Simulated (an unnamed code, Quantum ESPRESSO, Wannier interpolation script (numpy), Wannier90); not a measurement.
# Berry curvature and Hall response of 2H CrTe2 monolayer

How large a transverse current does the Berry curvature of 2H CrTe2 monolayer drive, and how does it follow the filling?

Main program and level: unnamed code; PBE, plane waves, spinors with spin–orbit coupling; Wannier interpolation.

Report form: the programs' logs are mostly left out.

### 1. The starting structure

The cell holds 3 atoms: 1 Cr and 2 Te. Its edges and angles: a = 3.529 Å, b = 3.529 Å, c = 16.590 Å, α = 90.0°, β = 90.0°, γ = 120.0°. own sheet built from covalent radii, 13 A of vacuum; start for a relaxation. Vacuum lies along c.

 

### 2. Coarse relaxation

The built sheet is only a guess, so atoms and in-plane cell are relaxed first, cheaply: no spin–orbit coupling and a coarse mesh. The height of the cell is held.

Input file input.yaml:

```yaml
crystal:
  lattice:
    - [3.52898, 0.0, 0.0]
    - [-1.76449, 3.056186, 0.0]
    - [0.0, 0.0, 16.59]
  atoms:
    - { symbol: Cr, position: [0.0, 0.0, 0.5], spin: 3.0 }
    - { symbol: Te, position: [0.33333333, 0.66666667, 0.60812708] }
    - { symbol: Te, position: [0.33333333, 0.66666667, 0.39187292] }
magnetization:
  spin_polarized: true
kpoints:
  mp_grid: { grid: [6, 6, 1] }
scf:
  occupations: { method: fermi_dirac, width: 0.05 }
  max_iter: 100
  lower_state_search: "off"
hamiltonian:
  xc: pbe
  pseudopotentials: { kind: paw, paw: { folder: soft_1 } }
relax:
  adjacent_minimum: "off"
  f_tol: 0.05
  max_steps: 40
  cell: { fix: [c, alpha, beta] }
```

On the command line:

```bash
$ dft run input.yaml --threads 4 --pin off --max-ram 10240MiB --backend cpu --events-out ev --progress --plain --runs-dir out
```

Elapsed: 7.7 s, on 4 threads of Intel Xeon Platinum 8375C at 2.90GHz (Ice Lake), shared host; peak memory 0.55 GiB.

Relaxation path:

```
step  energy less that of the first step (eV)  largest force component (eV/Å)  pressure (GPa)  volume (Å³)
   1                                   0.0000                          0.4497            0.38       178.93
   2                                  -0.0237                          0.8844            1.01       195.87
   3                                  -0.0966                          0.0098            0.17       189.92
   4                                  -0.0980                          0.0447            0.00       191.37
   5                                  -0.0984                          0.0064            0.00       192.15
  6*                                  -0.0995                          0.0069           -0.01       192.15
```

Relaxation steps marked * repeat the geometry before them on a plane-wave basis chosen anew for their cell, so energy and pressure can jump there.

The run keeps the 12 symmetry operations that it works with, so distortions that break them were not tested.

| cell as run | before | after | change |
| --- | --- | --- | --- |
| a (Å) | 3.529 | 3.657 | +3.6 % |
| b (Å) | 3.529 | 3.657 | +3.6 % |

The atoms that moved most (Å, along periodic axes as changes of fractional coordinates times the final cell, across vacuum about the mean position):

| atom | dx | dy | dz | length |
| --- | --- | --- | --- | --- |
| Te2 | 0.000 | 0.000 | -0.098 | 0.098 |
| Te3 | 0.000 | 0.000 | 0.098 | 0.098 |

Final coordinates:

```cif
data_structure
_symmetry_space_group_name_H-M 'P 1'
_symmetry_Int_Tables_number 1
_cell_length_a 3.6571
_cell_length_b 3.6571
_cell_length_c 16.5900
_cell_angle_alpha 90.000
_cell_angle_beta 90.000
_cell_angle_gamma 120.000
_cell_volume 192.15
loop_
_atom_site_label
_atom_site_type_symbol
_atom_site_fract_x
_atom_site_fract_y
_atom_site_fract_z
_atom_site_occupancy
Cr1 Cr 0.00000 0.00000 0.50000 1
Te2 Te 0.33333 0.66667 0.60220 1
Te3 Te 0.33333 0.66667 0.39780 1
```

### 3. Relaxation

A finer mesh and a tighter force limit carry the relaxation on; a new start also renews the basis for the changed cell.

input.yaml, the sections that differ from step 2:

```yaml
crystal:
  lattice:
    - [3.6571041673, 0.0, 0.0]
    - [-1.8285520836, 3.1671451131, 0.0]
    - [0.0, 0.0, 16.59]
  atoms:
    - { symbol: Cr, position: [0.0, 0.0, 0.5], spin: 3.0 }
    - { symbol: Te, position: [0.3333333333, 0.6666666667, 0.6021958879] }
    - { symbol: Te, position: [0.3333333333, 0.6666666667, 0.3978041121] }
kpoints:
  mp_grid: { grid: [8, 8, 1] }
relax:
  adjacent_minimum: "off"
  f_tol: 0.01
  max_steps: 60
  cell: { fix: [c, alpha, beta] }
# magnetization, scf, hamiltonian: as in step 2
```

Run time: 8.4 s. Hardware: 4 threads; peak memory 0.57 GiB.

Little changed from the start: no atom moved by 0.005 Å and no cell edge by 0.1 %.

The relaxations use PAW potentials, the runs below norm-conserving ones.

### 4. SCF on spinors

Without spin–orbit coupling the anomalous Hall conductivity of a collinear magnet vanishes, so the run uses two-component states. It also sets the energy scale for the windows of the Wannier step. With the coupling on, the direction of the moments lowers the symmetry and decides which components may be finite. A path through the zone is solved too, as a test for the model.

Starting order: parallel moments, majority spin along (0.00, 0.00, 1.00).

Input file input.yaml:

```yaml
crystal:
  lattice:
    - [3.6589113368, 0.0, 0.0]
    - [-1.8294556684, 3.1687101679, 0.0]
    - [0.0, 0.0, 16.59]
  atoms:
    - { symbol: Cr, position: [0.0, 0.0, 0.5], spin: 3.0, spin_axis: [0.0, 0.0, 1.0] }
    - { symbol: Te, position: [0.3333333333, 0.6666666667, 0.6019888114] }
    - { symbol: Te, position: [0.3333333333, 0.6666666667, 0.3980111886] }
kpoints:
  mp_grid: { grid: [7, 7, 1] }
  band_path:
    path:
      - [0.0, 0.0, 0.0]
      - [0.5, 0.0, 0.0]
      - [0.3333333333, 0.3333333333, 0.0]
      - [0.0, 0.0, 0.0]
    npoints: 15
scf:
  occupations: { method: fermi_dirac, width: 0.05 }
  n_extra_bands: 12
  max_iter: 120
  lower_state_search: "off"
  convergence: { dr2_threshold: 1.0e-08 }
hamiltonian:
  xc: pbe
  pseudopotentials: { kind: nc_fr }
magnetization:
  noncollinear: true
  spin_orbit: true
basis:
  ecutwfc: 1020.0
output:
  write_bands: true
  eigenvalues: true
checkpoint:
  write: ck
```

It took 73 s on 4 threads; peak memory 3.1 GiB; 4.7 min of CPU time.

Read from the output:

* Fermi energy: 1.359 eV
* magnetization: 2.068 μB

Spin moment about the atom, smooth weight 0.5 Å wide by atom:

```
atom  x (μB)  y (μB)  z (μB)  size
 Cr1    0.00    0.00    2.28  2.28
 Te2    0.00    0.00   -0.14  0.14
 Te3    0.00    0.00   -0.14  0.14
```

The run ends ferromagnetic, in the typed pattern.

The cutoff lies under the one recommended for these potentials, to save time; total energies need not be converged at it.

### 5. Topological invariants

The run restarts from the converged density, follows the filled states over planes of the zone, and reads parities where the symmetry of the state allows it.

input.yaml, the sections that differ from step 4:

```yaml
kpoints:
  mp_grid: { grid: [7, 7, 1] }
checkpoint:
  read: ck
output:
  topological_invariants: true
# crystal, scf, hamiltonian, magnetization, basis: as in step 4
```

Wall time 89 s (4 threads); peak memory 3.8 GiB; 5.1 min of CPU time.

Planes of the zone:

```
normal   place                         result
    b3  centre  bands touch or are unresolved
```

The lowest 46 bands and the next ones touch, or come too close for this mesh to tell, so no index of the whole zone is read.

### 6. Wannier functions

The dense sums are done on a tight-binding model made from this coarse mesh. The frozen window covers the Fermi energy, where the model has to be best; the outer window reaches high to give the trial orbitals states to project on.

Trial orbitals: Cr 4s, Cr 3d, Te 5s and Te 5p (28 spinor functions). The windows are counted from the Fermi energy of the run before: outer to 10.4 eV above it, frozen to 3.0 eV.

Changes to input.yaml since step 5:

```diff
@@ -27,3 +27,12 @@
   read: ck
+  post_process_only: true
 output:
-  topological_invariants: true
+  wannier:
+    kmesh: [4, 4, 1]
+    projections:
+      - { species: Cr, l: s, shell: 4 }
+      - { species: Cr, l: d, shell: 3 }
+      - { species: Te, l: s, shell: 5 }
+      - { species: Te, l: p, shell: 5 }
+    seedname: w
+    disentanglement: { window: [-11.27, 11.74], frozen_window: [-11.27, 4.36] }
```

Elapsed: 55 s, on 4 threads; peak memory 2.4 GiB.

The run warns that some states missed the solver's threshold; the test on the path below shows whether that reached the model.

The run wrote the overlaps, projections and energies for the next step.

### 7. Sums over the zone

The Berry curvature peaks sharply where spin–orbit coupling splits states near the Fermi energy, so the sum is repeated on finer meshes, and a temperature smooths the occupation step.

A script picks the subspace from the projections, lowers the spread by a short descent, and takes spin and orbital operators from the orthonormalised projections. Pairs of states closer than 0.02 eV are damped in the spin and orbital sums (the key broadening serves the optics alone). Meshes are rounded to multiples of the Wannier mesh, and the results are averaged over the point group, which imposes its zeros and equalities. The tops of the windows are set anew from the energies on the Wannier mesh. The cell holds 16.6 Å along the normal, vacuum included. Logs give S/cm of that cell; tables and results give the sheet's conductance, and components with a current or field along the normal have no meaning. The axis is that of the majority spin, which the programs print as a positive magnetization.

Input file berry.in:

```
seed = w
model = projections
fermi_energy = 1.35910
temperature = 100
threads = 4
electrons = 18
moments = -0.000 0.000 2.277  -0.000 0.000 -0.140  0.000 -0.000 -0.140
meshes = 52 52 1  112 112 1  164 164 1
reduce_mesh = true
outer_window = -11.27 11.51
frozen_window = -11.27 4.36
subspace_iterations = 15
spread_steps = 150
start = atomic
broadening = 0.05
plane = -0.5 -0.5 -0.0  1 0 0  0 1 0
plane_points = 61
node_window = 0.2
node_mesh = 14
tight_binding_limit = true
bands_file = bands.tsv
path = 0 0 0  0.5 -0 0  0.33333333 0.33333333 0  0 0 0
check_window = 1.5
```

On the command line:

```bash
$ python berry.py berry.in
```

It took 7.8 s on 4 threads; peak memory 0.14 GiB; 20 s of CPU time.

The model follows the run's bands within 1.5 eV of the Fermi energy to 30 meV r.m.s. and 148 meV at worst, inside the 50 and 400 meV that were set as limits.

Wannier model against the run's bands. Electronic bands along the path, in eV, zero at the Fermi level of the self-consistent run; # counts the bands kept:

```
          point    #11    #12    #13    #14    #15   #16   #17   #18
              Γ  -0.51  -0.25   0.05   1.41   1.94  2.11  2.44  2.53
0.47 of the way  -0.94  -0.72  -0.54   0.23   0.99  1.07  1.11  2.12
              M  -1.24  -0.78  -0.75  -0.47  -0.15  0.57  2.00  2.11
0.47 of the way  -1.28  -1.22  -0.79  -0.62  -0.07  0.93  1.51  2.13
              K  -1.42  -0.98  -0.94  -0.73   0.15  0.84  1.32  2.04
0.53 of the way  -1.17  -0.71  -0.61   0.09   0.63  0.98  1.00  2.06
              Γ  -0.51  -0.25   0.05   1.41   1.94  2.11  2.44  2.53
```

The same for DFT:

```csv
point,#11,#12,#13,#14,#15,#16,#17,#18
Γ,-0.51,-0.25,0.05,1.41,1.94,2.11,2.44,2.53
M,-1.24,-0.78,-0.75,-0.47,-0.15,0.57,2.00,2.11
K,-1.41,-1.03,-0.96,-0.72,0.17,0.89,1.24,2.09
Γ,-0.51,-0.25,0.05,1.41,1.94,2.11,2.44,2.53
```

On the meshes from coarse to fine the Hall conductance at 100 K reads -0.116, -0.112 and -0.113 e²/h. The value is small, and the last step changes it by about 9.4e-4.

On the meshes from coarse to fine the spin Hall component z:xy at 100 K reads -0.013, -0.025 and -0.024 (hbar/e) e²/h. The value is small, and the last step changes it by about 8.6e-4.

T = 100 K, mesh [164, 164, 1]. The anomalous Hall conductivity, xy by shift of the Fermi energy, zero at the neutral filling:

```
shift of the Fermi energy (eV)  anomalous Hall conductivity, xy (e²/h)
                         -1.50                                    1.24
                         -1.40                                    1.54
                         -1.35                                    1.07
                         -1.25                                  -0.128
                         -1.20                                   0.656
                         -1.10                                   0.841
                         -1.00                                    0.04
                         -0.95                                   -1.41
                         -0.85                                   0.185
                         -0.75                                   0.827
                         -0.70                                   0.913
                         -0.60                                    1.40
                         -0.55                                    1.35
                         -0.45                                   0.132
                         -0.35                                   0.098
                         -0.30                                   0.089
                         -0.20                                   0.069
                         -0.10                                  -0.009
                         -0.05                                  -0.066
                          0.00                                  -0.113
                          0.05                                  -0.117
                          0.10                                  -0.109
                          0.20                                  -0.086
                          0.30                                  -0.084
                          0.35                                   -0.09
                          0.45                                  -0.106
                          0.55                                  -0.127
                          0.60                                  -0.152
                          0.70                                  -0.193
                          0.75                                  -0.207
                          0.85                                  -0.236
                          0.95                                  -0.166
                          1.00                                   0.463
                          1.10                                   -1.72
                          1.20                                  -0.617
                          1.25                                  -0.791
                          1.35                                  -0.711
                          1.40                                  -0.707
                          1.50                                   -0.74
```

T = 100 K, mesh [164, 164, 1]. Table of spin Hall conductivity, z:xy by shift of the Fermi energy, zero at the neutral filling:

shift of the Fermi energy (eV), spin Hall conductivity, z:xy ((hbar/e) e²/h) and a bar from the least value:
```
    -1.50      0.009 ##########
    -1.35      0.287 ##################
    -1.20      0.482 ########################
    -1.05      0.193 ################
    -0.95     -0.364 
    -0.80      0.286 ##################
    -0.65      0.714 ##############################
    -0.50      0.248 #################
    -0.35     -0.023 #########
    -0.20     -0.112 #######
    -0.05     -0.061 ########
     0.00     -0.024 #########
     0.05      0.002 ##########
     0.20     -0.005 ##########
     0.35     -0.002 ##########
     0.50      0.011 ##########
     0.65      0.013 ##########
     0.80      0.027 ###########
     0.95      0.036 ###########
     1.05      0.135 ##############
     1.20      0.237 #################
     1.35      0.236 #################
     1.50      0.269 ##################
```

Sign(Ω) log10(1 + |Ω|/Å²), Ω along z of the filled states over k along [1.0, 0.0, 0.0] and k along [0.0, 1.0, 0.0].

Ten even steps from '0' (-1.38) to '9' (1.60), each cell a mean:
```
234555666655443334544322233332
334556666665544335666433223333
333466789987765334566665432333
332346678877765322345566643233
331134554222455432223334553223
331013554222234542102222333222
331003555332234565300122222233
331005665543334566651012333333
331113666543333456665211233333
332223566543334434566532223333
233344555543356643445544433332
334566554333336663333334555543
444566663223333543333223666655
444456787222233333333222588655
544555679832234454443222399655
666666666995334566655333499655
666566666678655566666544678656
665555666556765545666544567655
556555566555565432111123456655
445665666544444321100001234555
444566666544433322222222223344
344456666554433334333222333333
```
Columns: k along [1.0, 0.0, 0.0] from -0.5 to 0.5; rows upwards: k along [0.0, 1.0, 0.0] from -0.5 to 0.5.

### 8. A variant

One choice of the model is changed to see whether the results hang on it: no averaging over the point group.

Input file berry.in:

```
seed = w
model = projections
fermi_energy = 1.35910
temperature = 100
threads = 4
electrons = 18
moments = -0.000 0.000 2.277  -0.000 0.000 -0.140  0.000 -0.000 -0.140
meshes = 52 52 1
outer_window = -11.27 11.51
frozen_window = -11.27 4.36
subspace_iterations = 15
spread_steps = 150
start = atomic
broadening = 0.05
symmetrise = false
reduce_mesh = false
bands_file = bands.tsv
path = 0 0 0  0.5 -0 0  0.33333333 0.33333333 0  0 0 0
check_window = 1.5
```

On the command line:

```bash
$ python berry.py berry.in
```

The job ended after 3.6 s (4 threads; peak memory 0.12 GiB).

Read from the output:

```
gauge-invariant spread                             : 37.59 Å²
miss along the path near the Fermi energy, r.m.s.  : 0.02962 eV
miss along the path near the Fermi energy, largest : 0.1482 eV
total spread                                       : 50.82 Å²
```

On the same mesh the Hall value goes from -0.116 to -0.117 e²/h, a change of 1.1 %, so on this mesh it hardly hangs on this choice. The Nernst value goes from 0.026 to 0.031 nA/K.

### 9. A changed input

One choice of the model is changed to see whether the results hang on it: a long subspace iteration.

Input file berry.in:

```
seed = w
model = projections
fermi_energy = 1.35910
temperature = 100
threads = 4
electrons = 18
moments = -0.000 0.000 2.277  -0.000 0.000 -0.140  0.000 -0.000 -0.140
meshes = 52 52 1  112 112 1
reduce_mesh = true
outer_window = -11.27 11.51
frozen_window = -11.27 4.36
spread_steps = 150
start = atomic
broadening = 0.05
subspace_iterations = 120
bands_file = bands.tsv
path = 0 0 0  0.5 -0 0  0.33333333 0.33333333 0  0 0 0
check_window = 1.5
```

On the command line:

```bash
$ python berry.py berry.in
```

Run time: 4.7 s. Hardware: 4 threads; peak memory 0.12 GiB; 10 s of CPU time.

Read from the output:

- gauge-invariant spread: 36.38 Å²
- miss along the path near the Fermi energy, r.m.s.: 0.03859 eV
- miss along the path near the Fermi energy, largest: 0.2329 eV
- total spread: 51.09 Å²

On the same mesh the Hall value goes from -0.112 to 0.0285 e²/h, a change of 125 %, so this choice matters. The Nernst value goes from 0.061 to 0.36 nA/K.

### 10. Results

| Property | Result |
| --- | --- |
| state | ferromagnetic |
| anomalous Hall conductivity at 100 K, σ_xy | -0.113 e²/h |
| anomalous Nernst conductivity at 100 K | 0.057 nA/K, in doubt |
| spin Hall conductivity z:xy (spin:current,field) at 100 K | -0.024 (hbar/e) e²/h |
| Wannier functions | 28, miss along the path 30 meV r.m.s. near the Fermi energy |

**Reading.** At 100 K the intrinsic Hall conductivity of the sheet is -0.113 e²/h (in doubt, see below). The spin Hall conductivity z:xy is -0.024 (hbar/e) e²/h. Within ±1.0 eV this spin Hall component is largest in size, about 0.77, with the Fermi energy shifted by -0.70 eV, and it changes sign in that range; away from zero shift the mesh wasn't checked. In doubt: the Hall value (on a common mesh another Wannier model of this state gives 0.0285 against -0.112 for one component), the Nernst value (on a common mesh another Wannier model of this state gives 0.365 against 0.0608 for one component) and the spin Hall value (on a common mesh another Wannier model of this state gives -0.205 against -0.0253 for one component). A shift of the Fermi energy by ±0.1 eV moves the largest component between -0.117 and -0.009 e²/h, so doping, disorder or another functional can change it much. The curvature on the map reaches about 88 Å². In the results only the spin Hall component with the spin along the moments is given; where spin–orbit splittings are small, it also hangs on the damping of close pairs (0.02 eV here). Only the intrinsic part is computed; wherever there are carriers, scattering adds side-jump and skew parts of either sign. The typed magnetic state was kept; it was not shown to be the lowest, and a real sample may order otherwise.

[Logs and program files are shortened in this print: banners, set-up blocks, solver, clock and traceback lines can be left out without a mark of their own.]

[Logs are printed without paths, hosts, clocks, repeated set-up lines and the standing remarks that a program may print on its own settings, such as how far it seeks lower states.]

[Hosts, paths, dates, database ids (printed as entryN), source tags and the programs' standing remarks are cut or masked in the printed files.]

[Where a cell is said to come from a database of computed structures, the database is the Materials Project.]

[Lattice constants of own cells that a recipe calls measured were typed without a cited source.]

[This study's Quantum ESPRESSO runs used version 7.5.]
